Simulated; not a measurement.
# 1T-MnSe2 monolayer in a perpendicular field

Aim: how the 1T-MnSe2 monolayer screens a field along its normal, and what the field does to its bands. A positive field points along +c.

Calculated with an electronic-structure code; plane-wave DFT, PBE-D3(BJ), built-in PAW (set soft_1); PAW set soft_1.

### 1. The structure

The cell holds 3 atoms: 2 Se and 1 Mn. Cell: a = 3.490 Å, b = 3.490 Å, c = 36.761 Å, α = 90.0°, β = 90.0°, γ = 120.0°. Vacuum lies along c.

### 2. Relaxation

The starting cell is a guess, so the in-plane lattice and the atoms are relaxed first, with the slab cut off from its images along the normal.

File input.yaml:

```yaml
crystal:
  lattice:
    - [3.49, 0.0, 0.0]
    - [-1.745, 3.0224286592, 0.0]
    - [0.0, 0.0, 36.7606346602]
  atoms:
    - { symbol: Se, position: [0.6666666667, 0.3333333333, 0.46109106] }
    - { symbol: Mn, position: [0.0, 0.0, 0.5], spin: 4.0 }
    - { symbol: Se, position: [0.3333333333, 0.6666666667, 0.53890894] }
  periodic: [true, true, false]
magnetization:
  spin_polarized: true
kpoints:
  mp_grid: { grid: [12, 12, 1] }
hamiltonian:
  xc: pbe
  dispersion: d3bj
  pseudopotentials: { kind: paw, paw: { folder: soft_1 } }
scf:
  occupations: { method: fermi_dirac, width: 0.05 }
  convergence: { dr2_threshold: 1.0e-09 }
relax:
  f_tol: 0.004
  max_steps: 90
  cell: {}
output:
  write_potential: true
  write_density: true
  volumetric_format: npy
```

Started as:

```bash
$ dft run input.yaml --threads 2 --pin off --max-ram 3072MiB --backend cpu --events-out ev --progress --plain --runs-dir out
```

Numbers of over 12 decimals in the logs are rounded to 6 here.

Log:

```text
Warning: relax.cell: scf.convergence.dr2_threshold = 1e-9 eV is looser than the 1.81382946542e-10 eV advised for a relaxation that steers and ends on the stress (1e-10 eV for each atom of the cell: 3, times the square of relax.cell.stress_2d_tol = 0.05 N/m over 12.9 Å (the atoms' height at the walk's start and 5 Å past either face), 3.888e-2 GPa, over a crystal's default 0.05). What an SCF threshold leaves in a stress goes as its square root, and in the free energy as the threshold itself, and one threshold admits the most on a small cell: [figures from the program's tests cut] Set scf.convergence.dr2_threshold to 1.81382946542e-10 eV or tighter. [rest of the remark cut]
Engine: dft, aarch64-unknown-linux-gnu
Pseudopotentials: kind: paw
Pseudopotential: Se, paw, valence charge 16, recommended cutoff 420 eV (normal), soft_1/Se.paw
Pseudopotential: Mn, paw, valence charge 15, recommended cutoff 420 eV (normal), soft_1/Mn.paw
Functional definition: PBE
  parameter kappa = 0.804
  parameter beta = 0.066725
  exchange = pbe_x(kappa = kappa, mu = beta*pi^2/3)
  correlation = pbe_c(beta = beta)
Crystal: 3 atoms, lattice volume = 387.761 Å³
Basis set: ecut = 420 eV, 7569 PW (Γ), exchange–correlation on 48×48×500 points (8 copies of the dense FFT grid, shifted against one another)
Bands: 31, of which v1, the nominal top of the filled ones, is band 24 counted from 1 (23 counted from 0)
Symmetry: 12 space group operations
Space group: P-3m1 (ITA 164), of the structure as read, at distance tolerance 7.3e-5 Å
Magnetic group: BNS 164.85 (UNI 1315), of the structure as read, at distance tolerance 7.3e-5 Å
k-points: 19 of 144
Non-local potential: Se, projectors of the file, l = 0: 2, l = 1: 2, l = 2: 3, l = 3: 1
Non-local potential: Mn, projectors of the file, l = 0: 3, l = 1: 2, l = 2: 3, l = 3: 1
PAW form: soft (Blöchl's): semilocal exchange-correlation on the pseudo side does not see the compensation charge
PAW one-centre angular grid: Se, 590 points (default); XC on 64 Gauss nodes
PAW one-centre angular grid: Mn, 590 points (default); XC on 64 Gauss nodes
Initial density: superposition of atomic densities (neutral atoms: chi_scale 0, normalization atom)
Starting moments: Σ|m| = 4 μB on 1 of 3 sites
Initial wavefunctions: pseudopotential atomic-orbital guess
Functional: x = pbe(κ = 0.804, μ = 0.219515), c = pbe(β = 0.066725)
iter 1 solved again at ethr=1.56e-3 eV; its pass at ethr=3.10e-3 eV (dr2=7.35e-1 eV) is discarded
SCF iter   1: F=—  HF=-14838.912369 eV  |F-HF|=—  |Δ(HF+E_count)|=         —  Δρ=1.31e-2 (↑1.31e-2 ↓8.45e-3)  dr2=7.54e-1  dr2_m=2.70e-1  M=3.024 μB ∫|m|=3.900 μB  β_m=0.30  ethr=1.56e-3  ⟨swp⟩=2.0  Hψ=10072  notcnv=0
Mixer restart at iter 1: flushing history
preconditioner: auto → LDOS  [metal: Δε(μ)=0.061 eV  Ē_g=9.673 eV  σ=0.050 eV  W_gap=0.30  n_scr=22 (ndim 8)  ℏωp=8.2 eV  f_vac=0.813  D(μ)=0.49/eV (n_scr^D=4)]
spin=Collinear: LDOS preconditioning applied to the charge; magnetization (m = ρ↑ − ρ↓) channel mixes plain (no charge-response kernel on spin).
SCF iter   2: F=—  HF=-14838.823739 eV  |F-HF|=—  |Δ(HF+E_count)|=   8.86e-2  Δρ=7.59e-3 (↑7.59e-3 ↓6.48e-3)  dr2=1.55e-1  dr2_m=1.33e-1  M=3.024 μB ∫|m|=3.854 μB  β_m=0.49  ethr=1.56e-3  ⟨swp⟩=4.0  Hψ=2422  notcnv=0  defer=20
SCF iter   3: F=—  HF=-14839.098002 eV  |F-HF|=—  |Δ(HF+E_count)|=         —  Δρ=7.93e-3 (↑7.06e-3 ↓7.93e-3)  dr2=3.98e-2  dr2_m=1.95e-1  M=2.870 μB ∫|m|=3.416 μB  β_m=0.49  ethr=3.30e-4  ⟨swp⟩=4.6  Hψ=2381  notcnv=0  defer=34
SCF iter   4: F=—  HF=-14839.150373 eV  |F-HF|=—  |Δ(HF+E_count)|=   5.24e-2  Δρ=4.64e-3 (↑4.64e-3 ↓3.42e-3)  dr2=3.89e-3  dr2_m=5.70e-2  M=2.869 μB ∫|m|=3.350 μB  β_m=0.66  ethr=8.46e-5  ⟨swp⟩=3.9  Hψ=2696  notcnv=0  defer=47
SCF iter   5: F=—  HF=-14839.148251 eV  |F-HF|=—  |Δ(HF+E_count)|=   2.12e-3  Δρ=1.28e-3 (↑5.17e-4 ↓1.28e-3)  dr2=1.10e-2  dr2_m=2.08e-3  M=2.853 μB ∫|m|=3.280 μB  β_m=0.67  ethr=8.29e-6  ⟨swp⟩=3.1  Hψ=2802  notcnv=0  defer=50
SCF iter   6: F=—  HF=-14839.148344 eV  |F-HF|=—  |Δ(HF+E_count)|=   9.24e-5  Δρ=3.51e-4 (↑2.71e-4 ↓3.51e-4)  dr2=8.82e-4  dr2_m=2.39e-4  M=2.851 μB ∫|m|=3.262 μB  β_m=0.70  ethr=8.29e-6  ⟨swp⟩=3.9  Hψ=2832  notcnv=0  defer=53
SCF iter   7: F=—  HF=-14839.148945 eV  |F-HF|=—  |Δ(HF+E_count)|=   6.01e-4  Δρ=9.82e-5 (↑6.40e-5 ↓9.82e-5)  dr2=2.18e-5  dr2_m=2.05e-5  M=2.849 μB ∫|m|=3.254 μB  β_m=0.79  ethr=1.88e-6  ⟨swp⟩=3.0  Hψ=1949  notcnv=0  defer=54
SCF iter   8: F=—  HF=-14839.148989 eV  |F-HF|=—  |Δ(HF+E_count)|=   4.42e-5  Δρ=2.22e-5 (↑7.62e-6 ↓2.22e-5)  dr2=4.46e-6  dr2_m=4.67e-7  M=2.848 μB ∫|m|=3.251 μB  β_m=0.76  ethr=4.63e-8  ⟨swp⟩=4.2  Hψ=2895  notcnv=0  defer=54
SCF iter   9: F=—  HF=-14839.148991 eV  |F-HF|=—  |Δ(HF+E_count)|=   1.57e-6  Δρ=1.28e-5 (↑2.80e-6 ↓1.28e-5)  dr2=1.55e-6  dr2_m=1.14e-7  M=2.848 μB ∫|m|=3.252 μB  β_m=0.70  ethr=9.49e-9  ⟨swp⟩=3.2  Hψ=2265  notcnv=0  defer=54
SCF iter  10: F=—  HF=-14839.148991 eV  |F-HF|=—  |Δ(HF+E_count)|=   2.47e-7  Δρ=3.15e-6 (↑1.07e-6 ↓3.15e-6)  dr2=8.93e-8  dr2_m=5.23e-9  M=2.848 μB ∫|m|=3.252 μB  β_m=0.73  ethr=3.29e-9  ⟨swp⟩=2.2  Hψ=1518  notcnv=0  defer=54
SCF iter  11: F=—  HF=-14839.148991 eV  |F-HF|=—  |Δ(HF+E_count)|=   4.17e-8  Δρ=4.09e-7 (↑3.91e-7 ↓4.09e-7)  dr2=1.65e-9  dr2_m=1.08e-10  M=2.848 μB ∫|m|=3.252 μB  β_m=0.68  ethr=1.90e-10  ⟨swp⟩=2.8  Hψ=2111  notcnv=0  defer=54
SCF iter  12: F=-14839.148991 eV  HF=-14839.148991 eV  |F-HF|=2.24e-9  |Δ(HF+E_count)|=   7.49e-9  Δρ=1.94e-7 (↑1.26e-7 ↓1.94e-7)  dr2=4.29e-10  dr2_m=2.37e-11  M=2.848 μB ∫|m|=3.252 μB  ethr=2.13e-12  ⟨swp⟩=8.2  Hψ=7921  notcnv=0
SCF 1 converged in 12 iterations: F = -14839.148991 eV  dr2 = 4.29e-10
  greatest PAW one-centre occupation: 1.000 electrons in one spin orbital (limit 2), on the Mn atom at site 1 (counted from 0), in its partial waves of l = 1
relax step   1: F+E_penalty+E_count = -14839.14899087 eV  Δ(F+E_penalty+E_count) = +0.000e0 eV  max|allowed force component| = 7.722e-2 eV/Å  Δτ_max = 0.0000 Å  P = -1.075 N/m  Ω = 387.761 Å³  fix = [c, alpha, beta]  reactions: c -0.000 N/m  (12 SCF iters, accepted)
Crystal: 3 atoms, lattice volume = 382.034 Å³
Basis set: ecut = 420 eV, 7449 PW (Γ), exchange–correlation on 48×48×500 points (8 copies of the dense FFT grid, shifted against one another)
Initial density: handed on by an earlier stage of this run
Starting moments: Σ|m| = 4 μB on 1 of 3 sites; this step starts from the density that it was given
Initial wavefunctions: those handed on with the density
iter 1 solved again at ethr=1.08e-6 eV; its pass at ethr=3.10e-3 eV (dr2=5.08e-4 eV) is discarded
[...]
relax step   5: F+E_penalty+E_count = -14839.16457142 eV  Δ(F+E_penalty+E_count) = -1.231e-3 eV  max|allowed force component| = 1.501e-5 eV/Å  Δτ_max = 0.0089 Å  P = +0.004 N/m  Ω = 370.297 Å³  energy of the carried Pulay correction = +1.583e-3 eV  fix = [c, alpha, beta]  reactions: c +0.000 N/m  (8 SCF iters, accepted)
Initial wavefunctions: pseudopotential atomic-orbital guess (no wavefunctions were taken with the density)
iter 1 solved again at ethr=5.56e-7 eV; its pass at ethr=3.10e-3 eV (dr2=2.61e-4 eV) is discarded
SCF iter   1: F=—  HF=-14839.163219 eV  |F-HF|=—  |Δ(HF+E_count)|=         —  Δρ=2.30e-5 (↑1.85e-5 ↓2.30e-5)  dr2=4.17e-6  dr2_m=6.84e-8  M=2.686 μB ∫|m|=3.074 μB  β_m=0.65  ethr=5.56e-7  ⟨swp⟩=5.6  Hψ=11537  notcnv=0
preconditioner: auto → LDOS  [metal: Δε(μ)=0.147 eV  Ē_g=9.174 eV  σ=0.050 eV  W_gap=0.48  n_scr=16 (ndim 8)  ℏωp=8.4 eV  f_vac=0.815  D(μ)=1.37/eV (n_scr^D=8)]
spin=Collinear: LDOS preconditioning applied to the charge; magnetization (m = ρ↑ − ρ↓) channel mixes plain (no charge-response kernel on spin).
SCF iter   2: F=—  HF=-14839.163130 eV  |F-HF|=—  |Δ(HF+E_count)|=   8.92e-5  Δρ=1.51e-5 (↑1.51e-5 ↓8.14e-6)  dr2=1.29e-6  dr2_m=7.20e-8  M=2.686 μB ∫|m|=3.074 μB  β_m=0.56  ethr=8.88e-9  ⟨swp⟩=3.0  Hψ=2316  notcnv=0
SCF iter   3: F=—  HF=-14839.163130 eV  |F-HF|=—  |Δ(HF+E_count)|=   1.09e-7  Δρ=3.14e-6 (↑2.81e-6 ↓3.14e-6)  dr2=9.60e-8  dr2_m=5.51e-9  M=2.686 μB ∫|m|=3.074 μB  β_m=0.53  ethr=2.74e-9  ⟨swp⟩=3.0  Hψ=1820  notcnv=0
SCF iter   4: F=—  HF=-14839.163130 eV  |F-HF|=—  |Δ(HF+E_count)|=   3.27e-7  Δρ=2.31e-6 (↑2.31e-6 ↓1.28e-6)  dr2=9.49e-9  dr2_m=7.42e-9  M=2.686 μB ∫|m|=3.074 μB  β_m=0.62  ethr=2.04e-10  ⟨swp⟩=3.0  Hψ=2535  notcnv=0
SCF iter   5: F=—  HF=-14839.163130 eV  |F-HF|=—  |Δ(HF+E_count)|=   2.20e-7  Δρ=4.66e-7 (↑4.66e-7 ↓3.16e-7)  dr2=6.91e-10  dr2_m=2.46e-10  M=2.686 μB ∫|m|=3.074 μB  β_m=0.61  ethr=2.02e-11  ⟨swp⟩=4.0  Hψ=2781  notcnv=0
iter 6 met the thresholds in force, and the SCF goes on: an eigenvalue changes by 3.73 meV, over its tolerance of 0.06 meV (output.eigenvalues, Limitations)
SCF iter   6: F=-14839.163130 eV  HF=-14839.163130 eV  |F-HF|=2.82e-9  |Δ(HF+E_count)|=   3.56e-8  Δρ=2.21e-7 (↑7.65e-8 ↓2.21e-7)  dr2=2.71e-10  dr2_m=3.76e-11  M=2.686 μB ∫|m|=3.074 μB  β_m=0.68  ethr=1.47e-12  ⟨swp⟩=12.5  Hψ=9009  notcnv=0
iter 7 met the thresholds in force, and the SCF goes on: an eigenvalue changes by 0.68 meV, over its tolerance of 0.06 meV (output.eigenvalues, Limitations)
SCF iter   7: F=-14839.163130 eV  HF=-14839.163130 eV  |F-HF|=2.00e-10  |Δ(HF+E_count)|=   2.58e-9  Δρ=1.84e-7 (↑7.53e-8 ↓1.84e-7)  dr2=3.74e-10  dr2_m=1.23e-11  M=2.686 μB ∫|m|=3.074 μB  β_m=1.00  ethr=1.00e-12  ⟨swp⟩=7.8  Hψ=6259  notcnv=0
Mixer restart at iter 7: flushing history
iter 8 met the thresholds in force, and the SCF goes on: an eigenvalue changes by 0.10 meV, over its tolerance of 0.06 meV (output.eigenvalues, Limitations)
SCF iter   8: F=-14839.163130 eV  HF=-14839.163130 eV  |F-HF|=1.75e-10  |Δ(HF+E_count)|=  4.66e-10  Δρ=7.82e-8 (↑7.82e-8 ↓7.00e-8)  dr2=1.74e-10  dr2_m=1.48e-13  M=2.686 μB ∫|m|=3.074 μB  β_m=1.00  ethr=1.00e-12  ⟨swp⟩=7.8  Hψ=6392  notcnv=0  κ⁻¹=1.0e0(r=1)
SCF iter   9: F=-14839.163130 eV  HF=-14839.163130 eV  |F-HF|=2.29e-10  |Δ(HF+E_count)|=  1.27e-10  Δρ=8.94e-8 (↑3.97e-8 ↓8.94e-8)  dr2=8.28e-11  dr2_m=2.61e-12  M=2.686 μB ∫|m|=3.074 μB  ethr=1.00e-12  ⟨swp⟩=6.5  Hψ=5933  notcnv=0
SCF 6 converged in 9 iterations: F = -14839.163130 eV  dr2 = 8.28e-11
relax step   6: F+E_penalty+E_count = -14839.16313020 eV  Δ(F+E_penalty+E_count) = +1.441e-3 eV  max|allowed force component| = 9.024e-4 eV/Å  Δτ_max = 0.0000 Å  P = -0.002 N/m  Ω = 370.297 Å³  fix = [c, alpha, beta]  reactions: c -0.000 N/m  stress off target by 2.36e-3 N/m on what of the cell is left free  SCF on the basis re-selected at this cell (its energy is not comparable with the rows above)  (9 SCF iters)
basis re-selected at this cell: Δ(F+E_penalty+E_count) = +1.441e-3 eV, ΔP = -0.007 N/m vs the last step (what re-selecting the basis moved, of the pressure what is left beyond the Pulay correction that the steps carried, after the strain that the cell walked since its last selection, with what the two solves' SCF thresholds leave and, on support functions, any second-order correction that the steps lacked; it is no m [...]
WARN: The output density's exchange-correlation potential varies sharply where the density is thin. Do not read a vacuum level from v_tot or v_xc, or from such a field of the output density. On a cell that repeats whose density bears no net charge and no dipole along the vacuum's axis use v_es (v_loc + v_h of the components); under efield.dipole_correction with no amplitude use v_es + v_field, which holds any externa [...]
SCF converged after 9 iterations
an eigenvalue changed by more than its tolerance at an iteration that met the thresholds in force, so the SCF went on 3 times, its first undamped step at iteration 7: the last check found none over its tolerance
Magnetization: 2.6859 μB (24.8430 up, 22.1570 down)
Absolute magnetization: 3.0708 μB (∫|ρ↑−ρ↓|, with the PAW one-centre terms)
Spin contamination: 0.1368 ħ² per cell (⟨S²⟩ above its minimum at these occupations)
Per-site moments (μB) at R_I (Å): [(-0.061642, 1.011024), (2.677907, 1.011024), (-0.061642, 1.011024)]
Free energy (F): -14839.163130 eV
Harris-Foulkes:  -14839.163130 eV  (|F-HF|=2.29e-10)
Internal energy: -14839.152093 eV  (E = F + TS)
E sigma→0 (E₀):  -14839.157611 eV
Entropy (-TS):   -0.011037 eV (-3.679 meV/atom)
Fermi energy:    -4.994820 eV
--- Per-component energies (eV) ---
  E_band       = -1739.602271
  E_kinetic    = 538.783232
  E_local      = -160252.339662  (includes V_loc(G=0)·N_el)
  E_nonlocal   = -251.038781
  E_hartree    = 79635.188702
  E_xc         = -279.274185
  E_vxc        = -320.158693  (∫ρ·V_xc dr)
  E_paw        = -5587.116580  (= ΣΔE_a)
  E_vpaw       = -725.226268  (= ΣTr[D̂ρ^β])
  E_aug_tail   = -0.000583  (compensation charges beyond the density's cutoff)
  E_ewald      = 71357.379164
  E_disp       = -0.733399  (pairwise vdW)
  E_smearing   = -0.011037  (= −TS)
  E_closure    = 0.000000  (closes the sum)
  Σ components = -14839.163130   (vs F -14839.163130, Δ=0.00e0)
--- Forces (eV/Å), atoms counted from 1 ---
  atom   1  Se     0.00000000     0.00000000    -0.00090236
  atom   2  Mn    -0.00000000     0.00000000     0.00000000
  atom   3  Se     0.00000000    -0.00000000     0.00090236
  max |Σ_I F_I| component: 1.16e-18 eV/Å
--- 2D stress c σ (N/m, compression-positive) ---
       -0.002363      -0.000000      -0.000000
       -0.000000      -0.002363      -0.000000
       -0.000000      -0.000000      -0.000000
  P = ½ c Tr σ = -0.0024 N/m
--- Band table (eV; the first three rows and the last of 38) ---
  k-point 0 ↑: bands = [... 20 lower, -7.5578, -7.0366, -6.6865, -4.5262, -4.5262, -2.8513, -2.8513, -0.7739, ... 3 higher]
  k-point 1 ↑: bands = [... 20 lower, -7.6109, -7.0922, -6.5136, -4.9459, -4.6060, -3.3579, -2.9421, -0.6055, ... 3 higher]
  k-point 2 ↑: bands = [... 20 lower, -7.7307, -7.2459, -6.2347, -5.6784, -4.8655, -4.2130, -3.1144, -0.2089, ... 3 higher]
  k-point 18 ↓: bands = [... 20 lower, -7.6020, -7.6020, -4.2447, -3.9571, -3.9571, -3.1452, -3.1452, 1.2482, ... 3 higher]
  the weakly bound empty levels are not read free of the cell's end (no_gap_told)
--- Relaxed structure (5 steps of the walk, 5 accepted, 1 SCFs on fresh bases) ---
  F+E_penalty+E_count = -14839.16313020 eV   max|allowed force component| = 9.024e-4 eV/Å   (the final SCF, on the basis selected at the relaxed cell)
  cell:  # Å, volume = 370.2966 Å³
    - [3.410500, 0, 0]
    - [-1.705250, 2.953580, 0]
    - [0, 0, 36.7606346602]
  atoms:
    - { symbol: Se, position: [0.666667, 0.333333, 0.460298] }
    - { symbol: Mn, position: [0, 0, 0.5] }
    - { symbol: Se, position: [0.333333, 0.666667, 0.539702] }
```

Elapsed: 1.7 min, on 2 threads of Arm Neoverse V1, shared host; peak memory 0.81 GiB; 3.4 min of CPU time.

Relaxation path:

| step | energy less that of the first step (eV) | largest force component (eV/Å) | volume (Å³) |
| --- | --- | --- | --- |
| 1 | 0.0000 | 0.0772 | 387.76 |
| 2 | -0.0083 | 0.0200 | 382.03 |
| 3 | -0.0135 | 0.1394 | 367.50 |
| 4 | -0.0143 | 0.1165 | 369.35 |
| 5 | -0.0156 | 0.0000 | 370.30 |
| 6* | -0.0141 | 0.0009 | 370.30 |

Relaxation steps marked * repeat the geometry before them on a plane-wave basis chosen anew for their cell, so energy and pressure can jump there.

The run keeps the 12 symmetry operations that it works with, so distortions that break them were not tested.

| cell as run | before | after | change |
| --- | --- | --- | --- |
| a (Å) | 3.490 | 3.411 | -2.3 % |
| b (Å) | 3.490 | 3.411 | -2.3 % |

The atoms that moved most (Å, along periodic axes as changes of fractional coordinates times the final cell, across vacuum about the mean position):

```csv
atom,dx,dy,dz,length
Se1,0.000,0.000,-0.029,0.029
Se3,0.000,0.000,0.029,0.029
```

The relaxed structure:

```xyz
3
Lattice="3.4105 0.0000 0.0000 -1.7053 2.9536 0.0000 0.0000 0.0000 36.7606" Properties=species:S:1:pos:R:3
Se    1.7053    0.9845   16.9208
Mn    0.0000    0.0000   18.3803
Se    0.0000    1.9691   19.8398
```

Numbers from this step:

- energy at zero smearing: -14839.1576 eV
- total moment: 2.686 μB
- site moments: -0.06164, 2.678, -0.06164 μB

Site moment by atom:

```csv
atom,site moment (μB)
Se1,-0.06
Mn2,2.68
Se3,-0.06
```

The lattice constant a goes from 3.490 to 3.411 Å.

[end of part 1 of 2]

[Logs are printed without paths, hosts, clocks, repeated set-up lines and the standing remarks that a program may print on its own settings, such as how far it seeks lower states.]

[Hosts, paths, dates, database ids (printed as entryN), source tags and the programs' standing remarks are cut or masked in the printed files.]

[Maps of the electrostatic potential energy from the program leave out the sawtooth potential of an applied field or a dipole correction, so their vacuum need not be flat; planar profiles and work functions include it.]
